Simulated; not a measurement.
# Formation energy and levels of the self-interstitial Li_i (4-fold void) in CsLiBr2 (P4/nmm)

Wanted: the transition levels of a self-interstitial in CsLiBr2 (P4/nmm), from a cell of 64 host atoms with 1 Li put in.

Method: place-levels on PBEsol runs: charge-transition levels and formation energies with image-charge correction and potential alignment at the atomic sites.

## 1. Set-up

The cell holds 65 atoms: 16 Cs, 17 Li and 32 Br. Cell: a = 14.446 Å, b = 14.446 Å, c = 9.811 Å, α = 90.0°, β = 90.0°, γ = 90.0°. It derives from CsLiBr2 (space group P4/nmm). Nearest the centre at fractional (0.740, 0.260, 0.517): Li65 at 0.00 Å, Br43 at 2.94 Å, Br42 at 2.94 Å, Br41 at 2.94 Å, Cs35 at 2.95 Å, Br44 at 3.29 Å, Cs36 at 3.30 Å, Cs34 at 3.33 Å.

Structure file:

```xyz
65
Lattice="10.2149 10.2149 0.0000 -10.2149 10.2149 0.0000 0.0000 0.0000 9.8111" Properties=species:S:1:pos:R:3 pbc="T T T"
Cs    0.0000    2.5537    2.9386
Cs    0.0000    7.6612    2.9386
Cs   -2.5537    5.1074    6.8725
Cs    2.5537    5.1074    6.8725
Li   -2.5537    5.1074    0.8230
Li    2.5537    5.1074    0.8230
Li    0.0000    2.5537    8.9881
Li    0.0000    7.6612    8.9881
Br    0.0000    2.5537    6.5129
Br    0.0000    7.6612    6.5129
Br   -2.5537    5.1074    3.2981
Br    2.5537    5.1074    3.2981
Br    0.0000    0.0000    0.0000
Br    0.0000    5.1074    0.0000
Br   -2.5537    2.5537    0.0000
Br    2.5537    2.5537    0.0000
Cs   -5.1074    7.6612    2.9386
Cs   -5.1074   12.7686    2.9386
Cs   -7.6612   10.2149    6.8725
Cs   -2.5537   10.2149    6.8725
Li   -7.6612   10.2149    0.8230
Li   -2.5537   10.2149    0.8230
Li   -5.1074    7.6612    8.9881
Li   -5.1074   12.7686    8.9881
Br   -5.1074    7.6612    6.5129
Br   -5.1074   12.7686    6.5129
Br   -7.6612   10.2149    3.2981
Br   -2.5537   10.2149    3.2981
Br   -5.1074    5.1074    0.0000
Br   -5.1074   10.2149    0.0000
Br   -7.6612    7.6612    0.0000
Br   -2.5537    7.6612    0.0000
Cs    5.1074    7.6612    2.9386
Cs    5.1074   12.7686    2.9386
Cs    2.5537   10.2149    6.8725
Cs    7.6612   10.2149    6.8725
Li    2.5537   10.2149    0.8230
Li    7.6612   10.2149    0.8230
Li    5.1074    7.6612    8.9881
Li    5.1074   12.7686    8.9881
Br    5.1074    7.6612    6.5129
Br    5.1074   12.7686    6.5129
Br    2.5537   10.2149    3.2981
Br    7.6612   10.2149    3.2981
Br    5.1074    5.1074    0.0000
Br    5.1074   10.2149    0.0000
Br    2.5537    7.6612    0.0000
Br    7.6612    7.6612    0.0000
Cs    0.0000   12.7686    2.9386
Cs    0.0000   17.8760    2.9386
Cs   -2.5537   15.3223    6.8725
Cs    2.5537   15.3223    6.8725
Li   -2.5537   15.3223    0.8230
Li    2.5537   15.3223    0.8230
Li    0.0000   12.7686    8.9881
Li    0.0000   17.8760    8.9881
Br    0.0000   12.7686    6.5129
Br    0.0000   17.8760    6.5129
Br   -2.5537   15.3223    3.2981
Br    2.5537   15.3223    3.2981
Br    0.0000   10.2149    0.0000
Br    0.0000   15.3223    0.0000
Br   -2.5537   12.7686    0.0000
Br    2.5537   12.7686    0.0000
Li    4.8954   10.2149    5.0726
```

Screening for the image-charge correction: ε∞ = (3.04, 3.04, 2.93), ε0 = (8.22, 8.22, 6.42), from a response run on this crystal (DFPT, PBEsol) at that run's own cell.

The cell's shortest repeat is 9.8 Å.

## 2. What was run first

Levels follow from differences of total energies between charge states, each relaxed by itself.

Random displacements of about 0.05 Å break the site symmetry at the start, so that the relaxation can reach a distorted minimum if there is one. Forces are taken at one point at (¼, ¼, ¼). The cell holds 1 electron more than the neutral one, with a uniform background that keeps it neutral on the whole.

The sampling was tested on the host first: at the k-points planned (1x1x1 shifted 0.25 0.25 0.25) its energy lies 0.000 eV an atom from the dense-mesh value, under the bound of 0.02 eV set for this test; that bounds the host's error, not the defect's.

One of the inputs; charge, spin and start change from state to state.

File qm1.relax/input.yaml:

```yaml
crystal:
  lattice:
    - [5.10743538, 5.10743538, 0.0]
    - [-5.10743538, 5.10743538, 0.0]
    - [0.0, 0.0, 9.81108215]
  atoms:
    - { symbol: Cs, position: [0.25, 0.25, 0.29951371] }
    - { symbol: Cs, position: [0.75, 0.75, 0.29951371] }
    - { symbol: Cs, position: [0.25, 0.75, 0.70048629] }
    - { symbol: Cs, position: [0.75, 0.25, 0.70048629] }
    - { symbol: Li, position: [0.25, 0.75, 0.08388538] }
    - { symbol: Li, position: [0.75, 0.25, 0.08388538] }
    - { symbol: Li, position: [0.25, 0.25, 0.91611462] }
    - { symbol: Li, position: [0.75, 0.75, 0.91611462] }
    - { symbol: Br, position: [0.25, 0.25, 0.66383431] }
    - { symbol: Br, position: [0.75, 0.75, 0.66383431] }
    - { symbol: Br, position: [0.25, 0.75, 0.33616569] }
    - { symbol: Br, position: [0.75, 0.25, 0.33616569] }
    - { symbol: Br, position: [0.0, 0.0, 0.0] }
    - { symbol: Br, position: [0.5, 0.5, 0.0] }
    - { symbol: Br, position: [0.0, 0.5, 0.0] }
    - { symbol: Br, position: [0.5, 0.0, 0.0] }
  supercell: [2, 2, 1]
  defects:
    - { interstitial: { symbol: Li, position: [0.739623, 0.260377, 0.517027] } }
total_charge: -1
basis:
  ecutwfc: 420
  xc_grid: 2
hamiltonian:
  xc: pbesol
kpoints:
  mp_grid: { grid: [1, 1, 1], shift: [0.25, 0.25, 0.25] }
scf:
  occupations: { method: fixed }
  max_iter: 100
output:
  forces: true
  charged_corrections: { epsilon: [3.04, 3.04, 2.93], static_epsilon: [8.22, 8.22, 6.42] }
relax:
  f_tol: 0.02
  max_steps: 80
  random_displacement: { amplitude: 0.05, seed: 5793 }
checkpoint:
  write: "../qm1.relax.run"
  compress: false
  write_wavefunctions: true
  write_every: 100000
```

Run with:

```bash
dft run input.yaml --threads 4 --pin off --max-ram 14131MiB --backend cpu --events-out ev --progress --plain --runs-dir out
```

The relaxed structure is kept and the sampling changed to a 2×2×2 shifted mesh.

The run of this state that the levels use, under PBEsol:

File qm1.point/input.yaml:

```yaml
crystal:
  checkpoint: "../qm1.relax.run"
  host: checkpoint
total_charge: -1
basis:
  ecutwfc: 420
  xc_grid: 2
hamiltonian:
  xc: pbesol
kpoints:
  mp_grid: { grid: [2, 2, 2], shift: [0.5, 0.5, 0.5] }
scf:
  occupations: { method: fermi_dirac, width: 0.01 }
  max_iter: 100
output:
  forces: true
  eigenvalues: true
  charged_corrections:
    epsilon: [3.04, 3.04, 2.93]
    static_epsilon: [8.22, 8.22, 6.42]
    defect_position: [0.739623, 0.260377, 0.517027]
  eigenstates: { localisation: true }
  populations: true
  band_densities: [{ bands: [v1, v1] }, { bands: [c1, c1] }]
  write_density: true
  write_potential: true
  volumetric_format: npy
  elf: true
checkpoint:
  read: "../qm1.relax.run"
  write: "../qm1.point.run"
  compress: false
  write_wavefunctions: false
  write_every: 100000
```

Relaxations under PBEsol at one point at (¼, ¼, ¼); times on 4 threads of Intel Xeon Platinum 8259CL at 2.50GHz (Skylake/Cascade Lake), shared host:

| charge | moment (μB) | occupations | outcome | steps | largest displacement against the far atoms (Å) | time |
| --- | --- | --- | --- | --- | --- | --- |
| −1 | 0 | fixed | converged | 6 | 0.42 | 1.8 min |
| 0 | 1 | fixed | converged | 8 | 0.44 | 4.5 min |
| +1 | 0 | fixed | converged | 6 | 0.44 | 91 s |
| −1 | 2 | fixed | converged | 7 | 0.62 | 4.3 min |

Single points under PBEsol at a 2×2×2 shifted mesh; times on 4 threads of Intel Xeon Platinum 8259CL at 2.50GHz (Skylake/Cascade Lake), shared host:

| charge | moment (μB) | occupations | outcome | time |
| --- | --- | --- | --- | --- |
| −1 | 0 | fermi-dirac | converged | 2.2 min |
| 0 | 1 | fermi-dirac | converged | 5.1 min |
| +1 | 0 | fermi-dirac | converged | 2.2 min |
| −1 | 2 | fermi-dirac | converged | 5.4 min |

Distances (Å) from Li65 to the nearest atoms after relaxation with PBEsol:

| charge | moment (μB) | 1. | 2. | 3. | 4. | 5. | 6. |
| --- | --- | --- | --- | --- | --- | --- | --- |
| −1 | 0 | Br 2.59 | Br 2.60 | Br 2.60 | Br 2.62 | Cs 3.57 | Cs 3.58 |
| −1 | 2 | Br 2.59 | Br 2.59 | Br 2.60 | Cs 3.27 | Cs 3.47 | Cs 3.47 |
| 0 | 1 | Br 2.58 | Br 2.59 | Br 2.59 | Br 2.60 | Cs 3.57 | Cs 3.57 |
| +1 | 0 | Br 2.58 | Br 2.58 | Br 2.59 | Br 2.59 | Cs 3.57 | Cs 3.57 |

## 3. Placing the levels, PBEsol

A charged cell interacts with its images and the background, and its potential has another zero than the host's. place-levels removes the first by a point-charge model, screened by the static dielectric constant since the ions have relaxed around the charge, and the second by comparing potentials at atoms far from the defect.

The host is a run of the defect-free crystal in the same cutoffs, grids and k-points, so that basis and sampling errors cancel in part in the differences. Its band edges come from a run of the primitive cell that searches the zone for them. The host is run in a cell of 16 atoms on a matching mesh. Chemical potentials are energies per atom of Li (bcc), run with the same functional and cutoff.

File levels.point.yaml:

```yaml
host:
  run: host.point.run
  levels_from: { run: edges.point.run }
states: [qm1.point.run, q0_M1.point.run, qp1.point.run, qm1_M2.point.run]
geometry_from:
  qm1.point.run: qm1.relax.run
  q0_M1.point.run: q0_M1.relax.run
  qp1.point.run: qp1.relax.run
  qm1_M2.point.run: qm1_M2.relax.run
  host.point.run: host.relax.run
chemical_potentials:
  Li:
    energy: -202.99658
    dataset: "<sha256 of the dataset>"
epsilon: [3.04, 3.04, 2.93]
static_epsilon: [8.22, 8.22, 6.42]
vertical:
  - { from: qm1.point.run, to: qm1.point_neutral.run }
  - { from: qp1.point.run, to: qp1.point_neutral.run }
  - { from: qm1_M2.point.run, to: qm1_M2.point_neutral.run }
```

Run with:

```bash
dft place-levels levels.point.yaml -- --threads 4 --pin off --max-ram 14131MiB
```

Numbers of over 12 decimals in the logs are rounded to 6 here.

What it wrote:

```text
[... repeated set-up lines and file paths are left out, and long positions are rounded to six places ...]
(+1/0) 4.263 eV above the valence edge (+4.425 eV without the band-filling correction), in the conduction band
(0/-1) 4.281 eV above the valence edge (+4.735 eV without the band-filling correction), in the conduction band
formation energy of charge +1: -2.897 eV with the Fermi level at the valence edge
formation energy of charge 0: +1.366 eV with the Fermi level at the valence edge
formation energy of charge -1: +5.647 eV with the Fermi level at the valence edge
vertical -1 to 0: no energy, since no alignment is typed
  the change from vertical[0].from (qm1.point.run) to vertical[0].to (qm1.point_neutral.run): by its potential at epsilon [3.04, 3.04, 2.93] it stands at 0.750 0.249 0.500, with an rms radius of about 7.8 Å (5.1 5.1 2.7 Å across the planes of the cell's [...]
vertical +1 to 0: no energy, since no alignment is typed
  the change from vertical[1].from (qp1.point.run) to vertical[1].to (qp1.point_neutral.run): by its potential at epsilon [3.04, 3.04, 2.93] it stands at 0.748 0.250 0.499, with an rms radius of about 7.4 Å (4.9 4.9 2.7 Å across the planes of the cell's [...]
vertical -1 to 0: no energy, since no alignment is typed
  the change from vertical[2].from (qm1_M2.point.run) to vertical[2].to (qm1_M2.point_neutral.run): by its potential at epsilon [3.04, 3.04, 2.93] it stands at 0.698 0.310 0.496, with an rms radius of about 7.8 Å (5.2 5.2 2.5 Å across the planes of the cell's [...]
  edges by pbesol of host.levels_from (edges.point.run), its mesh sampled to repeats of 29.43 Å (the valence edge +0.155 eV and the conduction edge -0.486 eV from those of the host's own run), gap 4.218 eV; the host is sampled to repeats of 34.93 Å
  the defect's cells are sampled to repeats of 34.93 Å, like sampling
  charge +1: -180503.6078 eV with its correction of +0.234 eV, at epsilon [8.22, 8.22, 6.42], aligned at sites: +0.0265 eV, mean over 52 atomic sites at or beyond 4.91 Å from the defect at [0.7396, 0.2604, 0.5170], with -0.000170 for the charge's moments and [...]
  charge 0: +0.000 eV for its dipole among its images, +0.003 omitted
  charge -1: -180489.8837 eV with its correction of +0.096 eV, at epsilon [8.22, 8.22, 6.42], aligned at sites: +0.1119 eV, mean over 52 atomic sites at or beyond 4.91 Å from the defect at [0.7396, 0.2604, 0.5170], with -0.008315 for the charge's moments and [...]
  charge -1: states[3] (qm1_M2.point.run) stands 0.321 eV higher, with a moment of 2.00 μB against 0.00
  of states[2] (qp1.point.run): it parts from the run at its places by a charge that spreads by about 4.9 Å along one vector (2.5 Å or more is wide), by its potential at epsilon [3.04, 3.04, 2.93], taken for that of held ions (one typed too small widens it), [...]
  of states[1] (q0_M1.point.run): a band-filling correction moves a carrier to the host's band edge, which changes its energy by -0.162 eV; [...]
  of states[0] (qm1.point.run): it parts from the run at its places by a charge that spreads by about 5.1 Å along one vector (2.5 Å or more is wide), by its potential at epsilon [3.04, 3.04, 2.93], taken for that of held ions (one typed too small widens it), [...]
  of states[3] (qm1_M2.point.run): it parts from the run at its places by a charge that spreads by about 5.2 Å along one vector (2.5 Å or more is wide), by its potential at epsilon [3.04, 3.04, 2.93], taken for that of held ions (one typed too small widens [...]
  of vertical[0].from (qm1.point.run): it parts from the run at its places by a charge that spreads by about 5.1 Å along one vector (2.5 Å or more is wide), by its potential at epsilon [3.04, 3.04, 2.93], taken for that of held ions (one typed too small [...]
  of vertical[1].from (qp1.point.run): its displacements don't fall off away from the defect: farther atoms stand 0.057 Å off the host's places. [...]
  of vertical[1].to (qp1.point_neutral.run): its displacements don't fall off away from the defect: farther atoms stand 0.057 Å off the host's places. [...]
  of vertical[2].from (qm1_M2.point.run): its displacements don't fall off away from the defect: farther atoms stand 0.132 Å off the host's places. [...]
  of vertical[2].to (qm1_M2.point_neutral.run): its displacements don't fall off away from the defect: farther atoms stand 0.132 Å off the host's places. [...]
```

It took 0.6 s on 4 threads of Intel Xeon Platinum 8259CL at 2.50GHz (Skylake/Cascade Lake), shared host.

Under PBEsol the gap is 4.22 eV, (+1/0) 4.26 (outside the gap) (with band filling), (0/−1) 4.28 (outside the gap) (with band filling) eV.

[end of part 1 of 2]

[Logs are printed without paths, hosts, clocks, repeated set-up lines and the standing remarks that a program may print on its own settings, such as how far it seeks lower states.]

[Hosts, paths, dates, database ids (printed as entryN), source tags and the programs' standing remarks are cut or masked in the printed files.]

[Where a table of states has a column of steps, it counts the stored structures, which are thinned; the runs took as many ionic steps or more.]

[A defect's name tells the site on which it was built; relaxed atoms can leave that site.]

[For some hosts the program warned that the k-mesh of the response run may be too coarse for force constants and the static dielectric constant; such warnings are not shown here.]
